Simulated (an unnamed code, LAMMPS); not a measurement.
# Liquid Al at 1400 K (94 atoms): cost and accuracy of settings

One fixed geometry of liquid Al at 1400 K (94 atoms) is solved on a ladder of settings. A setting counts as converged where the r.m.s. difference of forces stays under 1 % of the r.m.s. force.

Main program and level: unnamed code; Kohn-Sham DFT, PBE, PAW (set soft_2), plane waves.

### Step 1. Starting point

The cell holds 94 atoms: 94 Al. Its edges and angles: a = 12.225 Å, b = 12.225 Å, c = 12.225 Å, α = 90.0°, β = 90.0°, γ = 90.0°. 94 atoms (94 Al) placed at random at 2.39 g/cm³, melted at 1400 K for 10 ps at fixed volume with the Finnis-Sinclair Al potential (Mendelev, file Al_mm.eam.fs of the LAMMPS distribution). Snapshot at the end of a hold of 10 ps at 1400 K and zero pressure.

Limits known from the start: The network of bonds at the start is that of the classical potential that made the cell, and needn't be the one that DFT or experiment would give.

### Step 2. The classical run that made the cell

A classical potential supplies the starting structure, since it reaches far longer times than DFT.

This step: classical MD, Finnis-Sinclair Al potential (Mendelev, file Al_mm.eam.fs of the LAMMPS distribution) (LAMMPS 22 Jul 2025 - Update 4).

File in.lmp:

```
# melt-quench of Al94
units metal
atom_style atomic
boundary p p p
region box block 0 12.0819 0 12.0819 0 12.0819
create_box 1 box
mass 1 26.9815   # Al
create_atoms 1 random 94 831201 NULL overlap 1.91 maxtry 2000
pair_style eam/fs
pair_coeff * * Al_mm.eam.fs Al
neigh_modify delay 0 every 1 check yes
thermo_style custom step time temp pe press density
thermo_modify norm yes
timestep 0.002
thermo 100
min_style cg
minimize 1e-4 1e-4 200 2000
reset_timestep 0
velocity all create 1400 831202 mom yes dist gaussian
fix lim all nve/limit 0.05
fix lan all langevin 1400 1400 0.2 831203 zero yes
thermo 500
run 1000 post no
unfix lim
unfix lan
thermo 833
fix md all nvt temp 1400 1400 0.2
run 5000 post no
unfix md
compute msd all msd com yes
thermo 1250
fix md all npt temp 1400 1400 0.2 iso 0 0 2
run 5000 post no
print "== T1400: mean square displacement over the hold $(c_msd[4]:%.2f) A^2"
unfix md
uncompute msd
write_dump all custom T1400.dump id type xs ys zs modify sort id
```

On the command line:

```sh
$ lmp -in in.lmp -log none -nocite
```

Numbers of over 12 decimals in the logs are rounded to 6 here.

Log:

```text
LAMMPS (22 Jul 2025 - Update 4)
Created orthogonal box = (0 0 0) to (12.0819 12.0819 12.0819)
Created 94 atoms
   Step          Time           Temp          PotEng         Press         Density
         0   0              0             -2.1329101      251399.61      2.3880199
        49   0.098          0             -3.2700081     -36456.528      2.3880199
Minimization stats:
  Stopping criterion = energy tolerance
  Energy initial, next-to-last, final =
     -2.13291013844874  -3.26968880780931  -3.27000808700525
  Force two-norm initial, final = 60.075522 0.35365012
  Iterations, force evaluations = 49 57
   Step          Time           Temp          PotEng         Press         Density
         0   0              1400          -3.2700081     -26263.834      2.3880199
       500   1              1352.4814     -3.0974354      10921.189      2.3880199
[... 4 lines left out ...]
      1666   3.332          1441.4274     -3.0900594      16331.478      2.3880199
      2499   4.998          1584.3655     -3.0830637      24408.397      2.3880199
      3332   6.664          1510.4767     -3.0941661      19262.128      2.3880199
      4165   8.33           1395.4905     -3.1061626      13033.131      2.3880199
      4998   9.996          1592.2938     -3.0801032      19611.501      2.3880199
      5831   11.662         1294.713      -3.0929212      18662.883      2.3880199
[... 1 line left out ...]
   Step          Time           Temp          PotEng         Press         Density
[... 2 lines left out ...]
      7500   15             1397.9237     -3.0915107      9843.1515      2.3361081
      8750   17.5           1664.0655     -3.0357501      6105.3297      2.2483581
     10000   20             1550.6003     -3.1016801     -9143.1313      2.3033177
     11000   22             1419.9992     -3.0650131      4408.0869      2.3052396
== T1400: mean square displacement over the hold 67.34 A^2
```

### Step 3. Plane-wave single point

The first run fixes the reference, at a cutoff of 420 eV.

File input.yaml:

```yaml
crystal:
  lattice:
    - [12.22482, 0.0, 0.0]
    - [0.0, 12.22482, 0.0]
    - [0.0, 0.0, 12.22482]
  atoms:
    - { symbol: Al, position: [0.69761, 0.59126, 0.65696] }
    - { symbol: Al, position: [0.96452, 0.88337, 0.55777] }
    - { symbol: Al, position: [0.48314, 0.76529, 0.73816] }
    - { symbol: Al, position: [0.36415, 0.82463, 0.52312] }
    - { symbol: Al, position: [0.31911, 0.74129, 0.87691] }
    - { symbol: Al, position: [0.21374, 0.14881, 0.70013] }
    - { symbol: Al, position: [0.45699, 0.38583, 0.6126] }
    - { symbol: Al, position: [0.4153, 0.34677, 0.80025] }
    - { symbol: Al, position: [0.70392, 0.40308, 0.76981] }
    - { symbol: Al, position: [0.19157, 0.26178, 0.94324] }
    - { symbol: Al, position: [0.0144, 0.22677, 0.01807] }
    - { symbol: Al, position: [0.78405, 0.80767, 0.62077] }
    - { symbol: Al, position: [0.34208, 0.62324, 0.46506] }
    - { symbol: Al, position: [0.62998, 0.2961, 0.9498] }
    - { symbol: Al, position: [0.84263, 0.62043, 0.80977] }
    - { symbol: Al, position: [0.8129, 0.61932, 0.45669] }
    - { symbol: Al, position: [0.19976, 0.33717, 0.74855] }
    - { symbol: Al, position: [0.54465, 0.12127, 0.95744] }
    - { symbol: Al, position: [0.4782, 0.97668, 0.14911] }
    - { symbol: Al, position: [0.94907, 0.02494, 0.11805] }
    - { symbol: Al, position: [0.60411, 0.54175, 0.91833] }
    - { symbol: Al, position: [0.36411, 0.58191, 0.66563] }
    - { symbol: Al, position: [0.01064, 0.51131, 0.92197] }
    - { symbol: Al, position: [0.15231, 0.29065, 0.19476] }
    - { symbol: Al, position: [0.77227, 0.23055, 0.81689] }
    - { symbol: Al, position: [0.44612, 0.4055, 0.1446] }
    - { symbol: Al, position: [0.29638, 0.49721, 0.89735] }
    - { symbol: Al, position: [0.93366, 0.20652, 0.25375] }
    - { symbol: Al, position: [0.86644, 0.07804, 0.6128] }
    - { symbol: Al, position: [0.80878, 0.39364, 0.30389] }
    - { symbol: Al, position: [0.97446, 0.60094, 0.32122] }
    - { symbol: Al, position: [0.66156, 0.48206, 0.1363] }
    - { symbol: Al, position: [0.61096, 0.9796, 0.76486] }
    - { symbol: Al, position: [0.75957, 0.65108, 0.25389] }
    - { symbol: Al, position: [0.53789, 0.2832, 0.40881] }
    - { symbol: Al, position: [0.76402, 0.9762, 0.47915] }
    - { symbol: Al, position: [0.97734, 0.43889, 0.13661] }
    - { symbol: Al, position: [0.73861, 0.07803, 0.99912] }
    - { symbol: Al, position: [0.18846, 0.47918, 0.30903] }
    - { symbol: Al, position: [0.34158, 0.17536, 0.28625] }
    - { symbol: Al, position: [0.99251, 0.37764, 0.41435] }
    - { symbol: Al, position: [0.31195, 0.24986, 0.54407] }
    - { symbol: Al, position: [0.56606, 0.65128, 0.53898] }
    - { symbol: Al, position: [0.90909, 0.81886, 0.26084] }
    - { symbol: Al, position: [0.1821, 0.98542, 0.52588] }
    - { symbol: Al, position: [0.37884, 0.05118, 0.56891] }
    - { symbol: Al, position: [0.03095, 0.66721, 0.13113] }
    - { symbol: Al, position: [0.8031, 0.96294, 0.8069] }
    - { symbol: Al, position: [0.09682, 0.87109, 0.16304] }
    - { symbol: Al, position: [0.38461, 0.20532, 0.06437] }
    - { symbol: Al, position: [0.77514, 0.39482, 0.52643] }
    - { symbol: Al, position: [0.44537, 0.13788, 0.75222] }
    - { symbol: Al, position: [0.56208, 0.91477, 0.58049] }
    - { symbol: Al, position: [0.18498, 0.70516, 0.26066] }
    - { symbol: Al, position: [0.04351, 0.42371, 0.62727] }
    - { symbol: Al, position: [0.84224, 0.37582, 0.98618] }
    - { symbol: Al, position: [0.40445, 0.42315, 0.37022] }
    - { symbol: Al, position: [0.92721, 0.61698, 0.596] }
    - { symbol: Al, position: [0.05556, 0.19194, 0.57116] }
    - { symbol: Al, position: [0.58602, 0.68848, 0.07769] }
    - { symbol: Al, position: [0.9007, 0.84582, 0.98149] }
    - { symbol: Al, position: [0.14585, 0.63154, 0.84256] }
    - { symbol: Al, position: [0.17085, 0.08141, 0.13766] }
    - { symbol: Al, position: [0.62977, 0.51429, 0.36938] }
    - { symbol: Al, position: [0.98601, 0.3023, 0.80224] }
    - { symbol: Al, position: [0.11229, 0.60711, 0.48536] }
    - { symbol: Al, position: [0.20621, 0.49748, 0.08277] }
    - { symbol: Al, position: [0.60761, 0.83162, 0.90852] }
    - { symbol: Al, position: [0.01904, 0.95933, 0.35511] }
    - { symbol: Al, position: [0.46585, 0.82888, 0.03488] }
    - { symbol: Al, position: [0.52851, 0.02882, 0.36328] }
    - { symbol: Al, position: [0.29002, 0.94274, 0.72907] }
    - { symbol: Al, position: [0.5436, 0.17797, 0.18527] }
    - { symbol: Al, position: [0.52464, 0.66836, 0.28475] }
    - { symbol: Al, position: [0.01262, 0.7943, 0.78705] }
    - { symbol: Al, position: [0.16257, 0.79225, 0.42332] }
    - { symbol: Al, position: [0.73414, 0.06186, 0.28617] }
    - { symbol: Al, position: [0.69252, 0.85016, 0.14073] }
    [... 10 atom lines left out ...]
    - { symbol: Al, position: [0.37102, 0.59933, 0.20278] }
    - { symbol: Al, position: [0.62437, 0.82656, 0.38374] }
    - { symbol: Al, position: [0.76837, 0.24875, 0.18308] }
    - { symbol: Al, position: [0.8593, 0.61169, 0.04412] }
    - { symbol: Al, position: [0.6578, 0.19806, 0.61683] }
    - { symbol: Al, position: [0.05954, 0.00951, 0.71246] }
kpoints:
  mp_grid: { grid: [2, 2, 2] }
hamiltonian:
  xc: pbe
scf:
  occupations: { method: cold, width: 0.15 }
output:
  forces: true
  stress: true
  populations: true
  dos:
    method: { smearing: { sigma: 0.15 } }
    de: 0.1
    projected: { site_lists: { Al: [Al] } }
  eigenvalues: true
  write_density: true
  write_potential: true
  volumetric_format: npy
  elf: true
```

On the command line:

```sh
$ dft run input.yaml --threads 4 --pin off --max-ram 8192MiB --backend cpu --events-out ev --progress --plain --runs-dir out
```

Log:

```text
Engine: dft, aarch64-unknown-linux-gnu
Pseudopotentials: kind: paw
Pseudopotential: Al, paw, valence charge 3, recommended cutoff 420 eV (normal), Al.paw
Functional definition: PBE
  parameter kappa = 0.804
  parameter beta = 0.066725
  exchange = pbe_x(kappa = kappa, mu = beta*pi^2/3)
  correlation = pbe_c(beta = beta)
Crystal: 94 atoms, lattice volume = 1826.953 Å³
Basis set: ecut = 420 eV, 35729 PW (Γ), exchange–correlation on 180×180×180 points (8 copies of the dense FFT grid, shifted against one another)
Bands: 235, of which v1, the nominal top of the filled ones, is band 141 counted from 1 (140 counted from 0)
Symmetry: 1 space group operations
Space group: P1 (ITA 1), of the structure as read, at distance tolerance 1.2e-4 Å
k-points: 8
Non-local potential: Al, projectors of the file, l = 0: 2, l = 1: 2, l = 2: 1
PAW form: soft (Blöchl's): semilocal exchange-correlation on the pseudo side does not see the compensation charge
PAW one-centre angular grid: Al, 110 points (default); XC on 64 Gauss nodes
Initial density: superposition of atomic densities (neutral atoms: chi_scale 0, normalization atom), corrected by the library's trained network
Initial wavefunctions: pseudopotential atomic-orbital guess
Functional: x = pbe(κ = 0.804, μ = 0.219515), c = pbe(β = 0.066725)
SCF iter   1: F=—  HF=-50489.050193 eV  |F-HF|=—  |Δ(HF+E_count)|=         —  Δρ=1.76e-3  dr2=2.20e-1  ethr=1.77e-3  ⟨swp⟩=7.9  Hψ=10360  notcnv=0
preconditioner: auto → Kerker (q_TF=auto, 1.998 Å⁻¹)  [metal: Δε(μ)=0.005 eV  Ē_g=6.106 eV  σ=0.150 eV  W_gap=0.02  n_scr=250 (ndim 8)  ℏωp=14.6 eV  f_vac=0.000  D(μ)=48.00/eV (n_scr^D=304)]
SCF iter   2: F=—  HF=-50489.047679 eV  |F-HF|=—  |Δ(HF+E_count)|=   2.51e-3  S|Δr|=    0.00e0  Δρ=1.05e-3  dr2=5.94e-2  ethr=7.81e-5  ⟨swp⟩=1.0  Hψ=2168  notcnv=0
SCF iter   3: F=—  HF=-50489.042842 eV  |F-HF|=—  |Δ(HF+E_count)|=   4.84e-3  S|Δr|=    0.00e0  Δρ=1.78e-4  dr2=1.50e-3  ethr=2.11e-5  ⟨swp⟩=3.0  Hψ=2686  notcnv=0
SCF iter   4: F=—  HF=-50489.042704 eV  |F-HF|=—  |Δ(HF+E_count)|=   1.38e-4  S|Δr|=    0.00e0  Δρ=6.37e-5  dr2=1.55e-4  ethr=5.32e-7  ⟨swp⟩=2.0  Hψ=2163  notcnv=0
SCF iter   5: F=—  HF=-50489.042684 eV  |F-HF|=—  |Δ(HF+E_count)|=   1.98e-5  S|Δr|=    0.00e0  Δρ=1.26e-5  dr2=7.36e-6  ethr=5.50e-8  ⟨swp⟩=2.4  Hψ=2380  notcnv=0
SCF iter   6: F=—  HF=-50489.043032 eV  |F-HF|=—  |Δ(HF+E_count)|=   3.48e-4  S|Δr|=    0.00e0  Δρ=3.62e-6  dr2=6.66e-7  ethr=2.61e-9  ⟨swp⟩=2.0  Hψ=2452  notcnv=0
SCF iter   7: F=-50489.043032 eV  HF=-50489.043032 eV  |F-HF|=1.04e-8  |Δ(HF+E_count)|=   2.84e-8  S|Δr|=    0.00e0  Δρ=7.98e-7  dr2=2.98e-8  ethr=3.55e-11  ⟨swp⟩=17.5  Hψ=13798  notcnv=0
SCF 1 converged in 7 iterations: F = -50489.043032 eV  dr2 = 2.98e-8
  greatest PAW one-centre occupation: 0.505 electrons in one spin orbital (limit 2), on the Al atom at site 69 (counted from 0), in its partial waves of l = 0
SCF converged after 7 iterations
Stability not checked: this state was not tested for a lower state beside it, because cold or Methfessel-Paxton smearing, or corrected tetrahedra, fill the levels in a way that the test cannot read (fill_not_monotonic; see scf.lower_state_search)
Free energy (F): -50489.043032 eV
Harris-Foulkes:  -50489.043032 eV  (|F-HF|=1.04e-8)
Internal energy: -50489.016533 eV  (E = F + TS)
E sigma→0 (E₀):  -50489.034199 eV
Entropy (-TS):   -0.026499 eV (-0.282 meV/atom)
Fermi energy:    6.122923 eV
Step filling:    the computed levels leave a gap of 0.0069 eV = 0.0 smearing widths at the electron count; against every level under it full and every level over it empty, smearing changes F+E_penalty+E_count by +5.724 meV and its σ→0 estimate by +14.557 meV
--- Per-component energies (eV) ---
  E_band       = 587.472241
  E_kinetic    = 2041.782766
  E_local      = 112.715329  (includes V_loc(G=0)·N_el)
  E_nonlocal   = 1017.877502
  E_hartree    = 205.023751
  E_xc         = -3677.046255
  E_vxc        = -2642.833044  (∫ρ·V_xc dr)
  E_paw        = -43937.668600  (= ΣΔE_a)
  E_vpaw       = -352.117925  (= ΣTr[D̂ρ^β])
  E_aug_tail   = -0.000198  (compensation charges beyond the density's cutoff)
  E_ewald      = -6251.700829
  E_smearing   = -0.026499  (= −TS)
  E_closure    = 0.000000  (closes the sum)
  Σ components = -50489.043032   (vs F -50489.043032, Δ=0.00e0)
--- Forces (eV/Å), atoms counted from 1 ---
  atom   1  Al     1.56608993    -0.90003923     1.46340386
  atom   2  Al     0.95209275    -0.22576918    -0.28870029
  atom   3  Al     0.21375847     0.02936137    -0.45862443
  atom   4  Al     0.29898610     0.58868584     0.26690436
  atom   5  Al     0.93632470     0.53185759    -0.26245079
  atom   6  Al     0.77411384    -1.52609123     0.90876460
  atom   7  Al     1.27026275     0.57041076    -1.55753137
  atom   8  Al     0.35592496    -0.00552552     1.66647532
  atom   9  Al    -0.60074581     1.71252909    -0.92550472
  atom  10  Al     1.38937471     0.40523932     0.04479703
  atom  11  Al    -1.51355865    -0.31530002     1.22393313
  atom  12  Al    -0.89944428    -0.59908109     0.57742149
  atom  13  Al    -0.13274887    -0.29385965    -1.41613749
  atom  14  Al    -0.08754617     2.06830183     1.05264416
[...]
atom  93  Al    -0.26774433     0.15688080     0.05144979
  atom  94  Al    -0.50413873    -0.33108198    -1.15120157
  max |Σ_I F_I| component: 2.43e-5 eV/Å
--- Stress (GPa, compression-positive) ---
        2.604921      -0.120045       0.730696
       -0.120045       1.907218       0.633880
        0.730696       0.633880       2.320324
  P = ⅓ Tr σ = 2.2775 GPa (22.775 kbar)
--- Band table (eV; the first three rows and the last of 8) ---
  k-point 0: bands = ["-4.1731", "-3.5286", "-3.4135", "-3.1930", [... 219 levels ...], "9.5045", "9.5495", "9.5987", "9.6398", "9.6672", "9.7007", "9.7257", "9.7567", "9.7772", "9.8093", "9.8259", "9.8818"]
[...]
--- Löwdin populations: 94 sites ---
  site symbol       q [e]
     0     Al      3.0187
     1     Al      2.9527
     2     Al      2.9309
[...]
93     Al      3.0242
  spilling = 0.012557 (of n_electrons = 282.000000)
```

Elapsed: 3.3 min, on 4 threads of Arm Neoverse V1, shared host; peak memory 5.8 GiB; 12 min of CPU time.

The program notes that it cut back its work space to fit the memory limit.

Numbers from this run:

- free energy: -50489.0430 eV
- free energy per atom: -537.1175 eV/atom
- SCF cycles: 7
- pressure: 2.277 GPa
- r.m.s. force component: 1.016 eV/Å
- longest force: 4.389 eV/Å
- Fermi energy: 6.123 eV
- levels partly filled by over 2 per cent: 59
- spilling of the projection: 0.01256

The r.m.s. force component of 1.0 eV/Å and the pressure of 2.3 GPa set the scale for the differences below.

### Step 4. Cutoff 600 eV

The basis is enlarged, to see how much basis error the reference still holds. It goes from 420 to 600 eV.

input.yaml, the sections that differ from step 3:

```yaml
output:
  forces: true
  stress: true
  populations: true
  dos:
    method: { smearing: { sigma: 0.08 } }
    de: 0.1
    projected: { site_lists: { Al: [Al] } }
  eigenvalues: true
basis:
  ecutwfc: "600 eV"
# crystal, kpoints, hamiltonian, scf: as in step 3
```

Log:

```text
[...]
Crystal: 94 atoms, lattice volume = 1826.953 Å³
Basis set: ecut = 600 eV, 61205 PW (Γ), exchange–correlation on 200×200×200 points (8 copies of the dense FFT grid, shifted against one another)
Bands: 235, of which v1, the nominal top of the filled ones, is band 141 counted from 1 (140 counted from 0)
Symmetry: 1 space group operations
[...]
k-points: 8
[...]
SCF iter   1: F=—  HF=-50489.094415 eV  |F-HF|=—  |Δ(HF+E_count)|=         —  Δρ=1.76e-3  dr2=2.20e-1  ethr=1.77e-3  ⟨swp⟩=7.8  Hψ=10937  notcnv=0
[...]
SCF iter   6: F=—  HF=-50489.084394 eV  |F-HF|=—  |Δ(HF+E_count)|=   4.24e-4  S|Δr|=    0.00e0  Δρ=3.16e-6  dr2=5.13e-7  ethr=2.70e-9  ⟨swp⟩=2.4  Hψ=2549  notcnv=0
SCF iter   7: F=-50489.084394 eV  HF=-50489.084394 eV  |F-HF|=7.63e-9  |Δ(HF+E_count)|=   3.68e-8  S|Δr|=    0.00e0  Δρ=7.40e-7  dr2=2.56e-8  ethr=3.55e-11  ⟨swp⟩=14.1  Hψ=9578  notcnv=0
SCF 1 converged in 7 iterations: F = -50489.084394 eV  dr2 = 2.56e-8
[...]
SCF converged after 7 iterations
[...]
Free energy (F): -50489.084394 eV
[...]
Internal energy: -50489.057893 eV  (E = F + TS)
E sigma→0 (E₀):  -50489.075560 eV
Entropy (-TS):   -0.026501 eV (-0.282 meV/atom)
Fermi energy:    6.122829 eV
[...]
Σ components = -50489.084394   (vs F -50489.084394, Δ=0.00e0)
--- Forces (eV/Å), atoms counted from 1 ---
  atom   1  Al     1.56604019    -0.89972078     1.46312497
  atom   2  Al     0.95197955    -0.22557323    -0.28875743
  atom   3  Al     0.21387821     0.02918246    -0.45883831
  atom   4  Al     0.29864482     0.58883191     0.26703473
[...]
atom  94  Al    -0.50418599    -0.33120780    -1.15113673
  max |Σ_I F_I| component: 2.47e-5 eV/Å
--- Stress (GPa, compression-positive) ---
        2.602667      -0.119942       0.730694
       -0.119942       1.904760       0.633815
        0.730694       0.633815       2.318345
  P = ⅓ Tr σ = 2.2753 GPa (22.753 kbar)
--- Band table (eV; the first three rows and the last of 8) ---
[...]
--- Löwdin populations: 94 sites ---
  site symbol       q [e]
     0     Al      3.0186
     1     Al      2.9527
     2     Al      2.9309
[...]
93     Al      3.0242
  spilling = 0.012569 (of n_electrons = 282.000000)
```

Wall time 4.5 min (4 threads); peak memory 6.5 GiB.

Forces differ from the reference by 0.17 meV/Å r.m.s., 0.017 % of their size, well within a tolerance of 1 %; the energy by -0.44 meV/atom.

(Part 1 of 3 ends here.)

[Logs are printed without paths, hosts, clocks, repeated set-up lines and the standing remarks that a program may print on its own settings, such as how far it seeks lower states.]

[Hosts, paths, dates, database ids (printed as entryN), source tags and the programs' standing remarks are cut or masked in the printed files.]
